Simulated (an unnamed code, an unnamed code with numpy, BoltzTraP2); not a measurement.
# BiN (invented, h-BN type): band edges, effective masses and transport, part 3 of 4

How do electrons and holes move in BiN (invented, h-BN type)? Find the band edges, their curvature and the transport coefficients against doping.

unnamed code; DFT PBE+D4, scalar-relativistic, plane waves, PAW.

So far, gap on the ground-state mesh (eV): step 3 (rough relaxation) 0.0388; step 4 (relaxing the structure) 0.0114; step 5 (tight relaxation) 0.0108; step 6 (band mesh and path) 0.0108. The relaxed cell has a = 4.171, c = 5.177 Å (conventional setting).

**8. Search between mesh points**

input.yaml reads:

```yaml
crystal:
  lattice:
    - [4.171367372, 0.0, 0.0]
    - [-2.085683686, 3.6125101127, 0.0]
    - [0.0, 0.0, 5.1765273308]
  atoms:
    - { symbol: Bi, position: [0.3333333333, 0.6666666667, 0.25] }
    - { symbol: Bi, position: [0.6666666667, 0.3333333333, 0.75] }
    - { symbol: "N", position: [0.6666666667, 0.3333333333, 0.25] }
    - { symbol: "N", position: [0.3333333333, 0.6666666667, 0.75] }
kpoints:
  mp_grid: { grid: [12, 12, 8] }
hamiltonian:
  xc: pbe
  dispersion: d4
scf:
  occupations: { method: fermi_dirac, width: 0.025 }
  n_extra_bands: 10
output:
  eigenvalues: true
  eigenstates:
    kpoints:
      - [0.152172988, 0.152172988, 0.0]
      - [0.162864659, 0.146827152, 0.0]
      - [0.152172988, 0.161432247, 0.0]
      - [0.152172988, 0.152172988, 0.013268007]
      - [0.159733141, 0.154940196, 0.0]
      - [0.159733141, 0.141845626, 0.0]
      - [0.159733141, 0.148392911, 0.009381898]
      - [0.159733141, 0.148392911, -0.009381898]
      - [0.152172988, 0.158720273, 0.009381898]
      - [0.152172988, 0.158720273, -0.009381898]
      - [0.141481316, 0.157518823, 0.0]
      - [0.152172988, 0.142913728, 0.0]
      - [0.152172988, 0.152172988, -0.013268007]
      - [0.144612834, 0.149405779, 0.0]
      - [0.144612834, 0.162500349, 0.0]
      - [0.144612834, 0.155953064, -0.009381898]
      - [0.144612834, 0.155953064, 0.009381898]
      - [0.152172988, 0.145625703, -0.009381898]
      - [0.152172988, 0.145625703, 0.009381898]
checkpoint:
  read: start.run
  write: ck
  compress: false
  write_wavefunctions: false
  write_every: 100000
```

Launch:

```console
dft run input.yaml --threads 2 --pin off --max-ram 5120MiB --backend cpu --events-out ev --progress --plain --runs-dir out
```

Numbers of over 12 decimals in the logs are rounded to 6 here.

Log:

```text
[...]
Crystal: 4 atoms, lattice volume = 78.006 Å³
Basis set: ecut = 420 eV, 1487 PW (Γ)
Bands: 30, of which v1, the nominal top of the filled ones, is band 20 counted from 1 (19 counted from 0)
Symmetry: 24 space group operations
[...]
k-points: 95 of 1152
[...]
--- Band table (eV; the first three rows and the last of 95) ---
  k-point 0: bands = [... 16 lower, 7.0576, 8.7058, 8.7058, 8.8065, 13.0018, 13.0018, 14.7560, 14.7560, ... 6 higher]
  k-point 1: bands = [... 16 lower, 7.1196, 8.6506, 8.6506, 9.0666, 12.9933, 12.9933, 14.6054, 14.6054, ... 6 higher]
  k-point 2: bands = [... 16 lower, 7.2987, 8.4848, 8.4848, 9.6724, 13.0111, 13.0111, 14.2337, 14.2337, ... 6 higher]
  k-point 94: bands = [... 16 lower, 9.2984, 9.2984, 11.3991, 11.3991, 11.4098, 11.4098, 14.3960, 14.3960, ... 6 higher]
[key lines of the parts left out:]
SCF converged after 2 iterations
Free energy (F): -25559.390837 eV
Fermi energy:    11.404184 eV
```

Wall time 5.8 s (2 threads of Arm Neoverse V1, shared host); peak memory 0.43 GiB; 11 s of CPU time.

**9. Curvature at the band edges**

Central differences along 13 directions give the curvature at each extremum. Two step lengths are used, which the caption names.

input.yaml, the sections that differ from step 8:

```yaml
output:
  eigenvalues: true
  eigenstates:
    kpoints:
      - [0.333333333, 0.333333333, -0.5]
      - [0.338644483, 0.330677758, -0.5]
      - [0.333333333, 0.337932924, -0.5]
      - [0.333333333, 0.333333333, -0.493409041]
      - [0.337088883, 0.33470796, -0.5]
      - [0.337088883, 0.328203156, -0.5]
      - [0.337088883, 0.331455558, -0.495339488]
      - [0.337088883, 0.331455558, -0.504660512]
      [... 151 more points cut here ...]
# crystal, kpoints, hamiltonian, scf, checkpoint: as in step 8
```

Log:

```text
[...]
Crystal: 4 atoms, lattice volume = 78.006 Å³
Basis set: ecut = 420 eV, 1487 PW (Γ)
Bands: 30, of which v1, the nominal top of the filled ones, is band 20 counted from 1 (19 counted from 0)
Symmetry: 24 space group operations
[...]
k-points: 95 of 1152
[...]
SCF iter   2: F=-25559.390837 eV  HF=-25559.390837 eV  |F-HF|=4.37e-11  |Δ(HF+E_count)|=   8.76e-9  Δρ=4.37e-7  dr2=1.25e-10  ethr=1.00e-12  ⟨swp⟩=7.0  Hψ=13151  notcnv=0
SCF 1 converged in 2 iterations: F = -25559.390837 eV  dr2 = 1.25e-10
[...]
SCF converged after 2 iterations
Free energy (F): -25559.390837 eV
[...]
Internal energy: -25559.390591 eV  (E = F + TS)
E sigma→0 (E₀):  -25559.390714 eV
Entropy (-TS):   -0.000246 eV (-0.062 meV/atom)
Fermi energy:    11.404184 eV
[...]
--- Band table (eV; the first three rows and the last of 95) ---
  k-point 0: bands = [... 16 lower, 7.0576, 8.7058, 8.7058, 8.8065, 13.0018, 13.0018, 14.7560, 14.7560, ... 6 higher]
  k-point 1: bands = [... 16 lower, 7.1196, 8.6506, 8.6506, 9.0666, 12.9933, 12.9933, 14.6054, 14.6054, ... 6 higher]
  k-point 2: bands = [... 16 lower, 7.2987, 8.4848, 8.4848, 9.6724, 13.0111, 13.0111, 14.2337, 14.2337, ... 6 higher]
  k-point 94: bands = [... 16 lower, 9.2984, 9.2984, 11.3991, 11.3991, 11.4098, 11.4098, 14.3960, 14.3960, ... 6 higher]
```

Elapsed: 12 s, on 2 threads; peak memory 0.43 GiB; 23 s of CPU time.

Numbers from this step:

```
gap                             : 0.0108 eV
least direct gap at the extrema : 0.0108 eV
```

Principal masses from central differences at 0.008 and 0.03 1/Å; none where several bands meet, where no mass tensor could be fitted or where the gap at the point is too small for a parabola. Band extrema:

```
      band     point      k1      k2    k3  valleys in the zone  degeneracy  E - E_VBM (eV)  direct gap there (eV)  m1 (m_e)  m2 (m_e)  m3 (m_e)  DOS mass of one valley (m_e)  conductivity mass (m_e)  non-parabolicity (1/eV)
conduction         H  0.3333  0.3333  -0.5                    2           2          0.0108                 0.0108         -         -         -                             -                        -                        -
conduction  Γ-K 0.46  0.1527  0.1527     0                    6           1          0.6596                  2.347     0.362     0.523      6.99                           1.1                    0.623                        -
   valence         H  0.3333  0.3333  -0.5                    2           2               0                 0.0108         -         -         -                             -                        -                        -
```

Cartesian directions of the cell. Directional masses, by row:

```
      band     point  branch from the edge  offset from the edge (eV)  m along 100 (m_e)  m along 010 (m_e)  m along 001 (m_e)  m along 110 (m_e)  m along 101 (m_e)  m along 011 (m_e)  m along 111 (m_e)
conduction  Γ-K 0.46                     1                          0              0.392              0.471               6.78              0.508              0.746              0.882              0.736
```

Band alignment, in eV, zero at the valence-band maximum:

```
                     energy (eV)
       conduction H         0.01
       conduction H         0.01
conduction Γ-K 0.46         0.66
          valence H         0.00
          valence H         0.00
```

The refined gap is 0.011 eV, within a few meV of the value on the ground-state mesh. Spin–orbit coupling is left out, and with these heavy atoms it can move the edges and change the masses.

**10. Transport from the interpolated bands**

The bands are interpolated by star functions and summed on a fine mesh. With rigid bands and one relaxation time τ, the Seebeck coefficient is free of τ and the conductivities scale with it.

This step: DFT PBE+D4, scalar-relativistic, plane waves, PAW (unnamed code with numpy post-processing).

Numbers from this step:

```yaml
hole_density_of_states_mass_at_300_k: 0.303 m_e, all valleys
electron_density_of_states_mass_at_300_k: 0.348 m_e, all valleys; rough where light
gap_used: 0.0108 eV
```

Rigid bands, constant relaxation time; rows that the mesh does not resolve are left out; y agrees with x. Transport, by row:

```
T (K)  doping (cm^-3, + holes)  mu - E_VBM (eV)  S x (uV/K)  S z (uV/K)  sigma/tau x (1/(Ω m s))  sigma/tau z (1/(Ω m s))  kappa_e/tau x (W/(m K s))  kappa_e/tau z (W/(m K s))  S² sigma/tau x (W/(m K² s))  S² sigma/tau z (W/(m K² s))  R_H, B along z (cm³/C)  Lorenz number (1e-8 V²/K²)  conductivity mass (m_e)  minority/majority carriers  mean S with tau ~ 1/DOS (uV/K)
  300                 -1.00e21            0.327       -46.5       -53.4                  2.39e19                  2.45e20                    1.70e14                    1.77e15                      5.15e10                      6.99e11                -0.00237                        2.41                    0.289                     1.30e-8                            -6.5
  300                 -3.00e20           0.2161       -70.5       -85.8                  1.00e19                  8.99e19                    7.24e13                    6.47e14                      4.97e10                      6.61e11                -0.00716                         2.4                    0.231                     3.30e-6                           -16.6
  300                 -1.00e20            0.146       -87.7      -124.4                  4.67e18                  3.38e19                    3.67e13                    2.56e14                      3.60e10                      5.23e11                 -0.0432                        2.54                    0.196                     1.50e-4                            -6.5
  300                  1.00e20          -0.1868        60.6        60.8                  1.04e19                  1.83e19                    7.63e13                    1.30e14                      3.83e10                      6.77e10                  0.0586                        2.41                    0.216                     2.50e-5                             9.6
  300                  3.00e20          -0.3108        45.2        38.4                  2.50e19                  4.20e19                    1.85e14                    2.98e14                      5.10e10                      6.20e10                  0.0178                        2.41                    0.275                     6.80e-8                            11.8
  300                  1.00e21          -0.5112        39.3        18.6                  7.26e19                  8.73e19                    5.69e14                    6.33e14                      1.12e11                      3.02e10                 0.00544                        2.54                    0.364                    8.80e-12                           -19.4
  600                 -1.00e21           0.3065       -86.7      -103.4                  2.21e19                  2.33e20                    2.91e14                    3.26e15                      1.66e11                      2.49e12                -0.00279                        2.31                    0.305                     4.00e-5                           -18.2
  600                 -3.00e20           0.1863      -127.3      -156.2                  9.09e18                  8.31e19                    1.40e14                    1.19e15                      1.47e11                      2.03e12                   -0.01                        2.41                    0.251                      0.0014                           -25.4
  600                 -1.00e20           0.1035      -138.5      -207.8                  4.21e18                  3.13e19                    1.08e14                    5.60e14                      8.07e10                      1.35e12                 -0.0318                        3.26                    0.217                       0.019                           -25.7
  600                 -3.00e19            0.037       -52.8      -218.2                  2.57e18                  1.31e19                    1.29e14                    4.57e14                       7.15e9                      6.25e11                  0.0315                        6.53                        -                        0.18                            -5.7
  600                 -1.00e19           0.0049        34.1      -171.2                  2.51e18                  9.34e18                    1.31e14                    4.95e14                       2.91e9                      2.74e11                   0.132                        8.79                        -                        0.53                            18.3
  600                 -3.00e18          -0.0083        67.1      -136.7                  2.63e18                  8.49e18                    1.27e14                    5.08e14                      1.18e10                      1.59e11                   0.164                        9.25                        -                        0.82                            28.1
  600                 -1.00e18          -0.0121        75.9        -125                  2.68e18                  8.31e18                    1.26e14                    5.11e14                      1.54e10                      1.30e11                   0.171                         9.3                        -                        0.94                            30.8
  600                 -1.00e17          -0.0139        79.6      -119.6                  2.70e18                  8.24e18                    1.25e14                    5.11e14                      1.72e10                      1.18e11                   0.174                        9.31                        -                        0.99                            31.9
  600                  1.00e17          -0.0143        80.5      -118.3                  2.71e18                  8.22e18                    1.25e14                    5.11e14                      1.76e10                      1.15e11                   0.174                        9.31                        -                        0.99                            32.2
  600                  1.00e18          -0.0161        84.1      -112.7                  2.74e18                  8.15e18                    1.24e14                    5.12e14                      1.94e10                      1.04e11                   0.177                         9.3                        -                        0.94                            33.3
  600                  3.00e18          -0.0201        91.9       -99.8                  2.80e18                  8.02e18                    1.23e14                    5.12e14                      2.37e10                      8.00e10                   0.181                        9.26                        -                        0.82                            35.7
  600                  1.00e19          -0.0341         114       -52.9                  3.10e18                  7.80e18                    1.17e14                    5.03e14                      4.03e10                      2.18e10                   0.186                        8.77                        -                        0.52                            42.6
  600                  3.00e19          -0.0725       138.9        53.1                  4.39e18                  8.71e18                    1.08e14                    4.22e14                      8.46e10                      2.46e10                   0.151                        6.07                        -                        0.15                            49.2
  600                  1.00e20          -0.1644       120.2       105.3                  1.00e19                  1.74e19                    1.61e14                    3.14e14                      1.45e11                      1.92e11                  0.0581                        2.83                    0.228                       0.009                            32.4
  600                  3.00e20          -0.2947        92.1        73.4                  2.48e19                  3.97e19                    3.90e14                    5.34e14                      2.10e11                      2.14e11                  0.0181                        2.45                    0.284                     2.50e-4                            17.6
  600                  1.00e21          -0.4873        78.9          41                  7.10e19                  8.23e19                    1.12e15                    1.16e15                      4.42e11                      1.39e11                 0.00547                        2.53                    0.377                     1.80e-6                           -15.7
  900                 -1.00e21           0.2743      -123.2      -145.5                  2.01e19                  2.17e20                    4.50e14                    4.15e15                      3.05e11                      4.60e12                -0.00309                        2.18                    0.328                       0.001                             -28
  900                 -3.00e20           0.1396      -143.6      -207.2                  8.46e18                  7.66e19                    3.42e14                    1.82e15                      1.74e11                      3.29e12                -0.00569                        2.97                    0.276                       0.018                           -23.7
  900                 -1.00e20           0.0487       -56.6      -230.7                  5.26e18                  3.36e19                    4.27e14                    1.47e15                      1.68e10                      1.79e12                  0.0233                        5.85                        -                        0.14                             1.4
  900                 -3.00e19          -0.0069        53.1      -189.3                  5.19e18                  2.18e19                    4.38e14                    1.62e15                      1.46e10                      7.82e11                  0.0636                        8.63                        -                        0.51                            25.1
  900                 -1.00e19          -0.0263        86.8      -157.7                  5.50e18                  1.96e19                    4.25e14                    1.68e15                      4.15e10                      4.88e11                  0.0716                        9.19                        -                         0.8                              32
  900                 -3.00e18          -0.0334        97.5      -144.2                  5.66e18                  1.90e19                    4.19e14                    1.69e15                      5.38e10                      3.95e11                  0.0731                        9.28                        -                        0.93                            34.2
  900                 -1.00e18          -0.0354       100.4      -140.1                  5.71e18                  1.88e19                    4.17e14                    1.70e15                      5.76e10                      3.70e11                  0.0734                         9.3                        -                        0.98                            34.8
  900                 -1.00e17          -0.0364       101.7      -138.2                  5.73e18                  1.88e19                    4.17e14                    1.70e15                      5.93e10                      3.59e11                  0.0735                         9.3                        -                           1                              35
  900                  1.00e17          -0.0366         102      -137.8                  5.74e18                  1.88e19                    4.16e14                    1.70e15                      5.97e10                      3.57e11                  0.0735                         9.3                        -                           1                            35.1
  900                  1.00e18          -0.0375       103.3      -135.9                  5.76e18                  1.87e19                    4.16e14                    1.70e15                      6.15e10                      3.46e11                  0.0737                        9.31                        -                        0.98                            35.3
  900                  3.00e18          -0.0396       106.1      -131.7                  5.82e18                  1.86e19                    4.14e14                    1.70e15                      6.54e10                      3.22e11                  0.0738                        9.31                        -                        0.93                            35.9
  900                  1.00e19          -0.0469       115.1      -116.2                  6.02e18                  1.81e19                    4.07e14                    1.71e15                      7.99e10                      2.45e11                  0.0741                        9.28                        -                        0.79                            37.7
  900                  3.00e19          -0.0679       135.6       -69.4                  6.77e18                  1.75e19                    3.91e14                    1.68e15                      1.24e11                      8.41e10                  0.0714                        8.84                        -                        0.49                            41.5
  900                  1.00e20          -0.1368       157.6        53.5                  1.06e19                  1.99e19                    3.85e14                    1.35e15                      2.64e11                      5.68e10                   0.048                        5.72                        -                        0.11                            42.1
  900                  3.00e20          -0.2646       139.5        95.9                  2.43e19                  3.66e19                    6.36e14                    9.89e14                      4.72e11                      3.37e11                  0.0184                        2.95                      0.3                      0.0081                            25.8
  900                  1.00e21          -0.4577       112.1        66.7                  6.89e19                  7.66e19                    1.57e15                    1.66e15                      8.65e11                      3.41e11                 0.00565                        2.49                    0.394                     2.00e-4                            -4.4
```

(Continued in part 4 of 4.)

[Launcher and loader lines and one remark on files are left out of these logs.]

[Logs are printed without paths, hosts, clocks, repeated set-up lines and the standing remarks that a program may print on its own settings, such as how far it seeks lower states.]

[Hosts, paths, dates, database ids (printed as entryN), source tags and the programs' standing remarks are cut or masked in the printed files.]
